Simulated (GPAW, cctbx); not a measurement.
## By hand: from a DFT structure factor to an extinction distance in CrIr3

CrIr3, Pm-3m (no. 221), a = 3.8151 Å, b = 3.8151 Å, c = 3.8151 Å, α = 90.00°, β = 90.00°, γ = 90.00°.

| atom | mult. | x | y | z |
| --- | --- | --- | --- | --- |
| Ir1 | 3 | 0 | 1/2 | 1/2 |
| Cr1 | 1 | 0 | 0 | 0 |

The structure was built from the Cu3Au structure type, with a starting volume within about 10 % of a database entry's, and then relaxed; it need not be the stable form.

A DFT run (GPAW, PBE, 450 eV, 6×6×6 k-points, Fermi–Dirac width 0.1 eV, spin-polarised) gives the static X-ray structure factor of 010 as 50.088 e for the conventional cell; superposed free atoms give 49.959 e. **Problem.** Find the Fourier component V of the crystal potential and the two-beam extinction distance at 80 kV in both cases, then the holographic phase shift per nanometre.

### 1. Geometry

The cell volume is Ω = 55.53 Å³ and d(010) = 3.8151 Å, so g = 1/d = 0.2621 Å⁻¹.

### 2. The nuclei

Electrons feel nuclei as well as electrons, so the nuclear charges are summed with the same phases.

Phase sums Σ exp(2πi h·x), turned so that the total is real and positive: Ir +1.000, Cr -1.000. Then F_Z = 77 × (+1.000) + 24 × (-1.000) = 53.00 e. The electron term has the same sign for this reflection.

### 3. Mott–Bethe

Poisson's equation, term by term, gives V = (e/4πε₀)(F_Z − F)/(πΩg²), with e/4πε₀ = 14.3996 V Å.

The prefactor is 14.3996 × 3.8151²/(π × 55.53) = 1.20142 V per electron. Free atoms: (53.00 − 49.959) × 1.20142 = 3.654 V. Crystal: (53.00 − 50.088) × 1.20142 = 3.499 V. F changes by +0.26 % and V by -4.2 %: the same 0.13 e is measured against F_Z − F = 3.0 e in place of F = 50.0 e.

### 4. Extinction distance

In the two-beam case ξ = 1/(λU) with U = 2γm₀eV/h², that is ξ = 150.41 V Å²/(γλV).

At 80 kV, λ = 0.04176 Å and γ = 1.1566. Free atoms: ξ = 852 Å. Crystal: ξ = 890 Å. The thickness fringes go as sin²(πt/ξ), so the two patterns slip by a quarter of a period when t|1/ξ₁ − 1/ξ₀| = 1/4, at t ≈ 502 nm. Thermal motion, absorption and many-beam coupling, left out here, change a real pattern.

### 5. Phase shift

A slab run (normal [001], unrelaxed) gives a mean inner potential of 33.37 V; free atoms give 35.83 V. The phase shift is φ = C_E V₀ t, with C_E = (2π/λE)(E + m₀c²)/(E + 2m₀c²).

C_E = 10.087 × 10⁻³ rad/(V nm). The shift is 0.3366 rad/nm in the crystal and 0.3614 rad/nm for free atoms. A sample 50 nm thick gives φ = 16.83 rad; read with the free-atom value it would seem 46.6 nm thick.

### 6. Answer

V(010) is 3.50 V against 3.65 V, and ξ is 890 against 852 Å. The phase shift is 0.337 rad/nm, and free atoms would misjudge a thickness by -7 %. Limits: static atoms, two beams; a ferromagnetic start is the only order tried, and the real ground state may be antiferromagnetic or insulating.

Measured cost of this study's runs, whether or not they are used above (CrIr3), on shared hosts:

| program | run | level | atoms | k-mesh | cutoff | hardware | wall time |
| --- | --- | --- | --- | --- | --- | --- | --- |
| GPAW | relaxation | PBE, spin-polarised | 4 | 5×5×5 | 570 eV | 4 MPI ranks of Arm Neoverse N1 | 75 s |
| GPAW | SCF and density | PBE, spin-polarised | 4 | 6×6×6 | 450 eV | 4 MPI ranks of Arm Neoverse N1 | 30 s |
| cctbx | structure factors | – | – | – | – | 1 thread of Arm Neoverse N1 | 0.44 s |
| GPAW | slab of the crystal | PBE, spin-polarised | – | 5×5×1 | 450 eV | 4 MPI ranks of Arm Neoverse N1 | 5.3 min |

Each time is that of one step. Some steps read the files of earlier runs, which need not all be listed here.
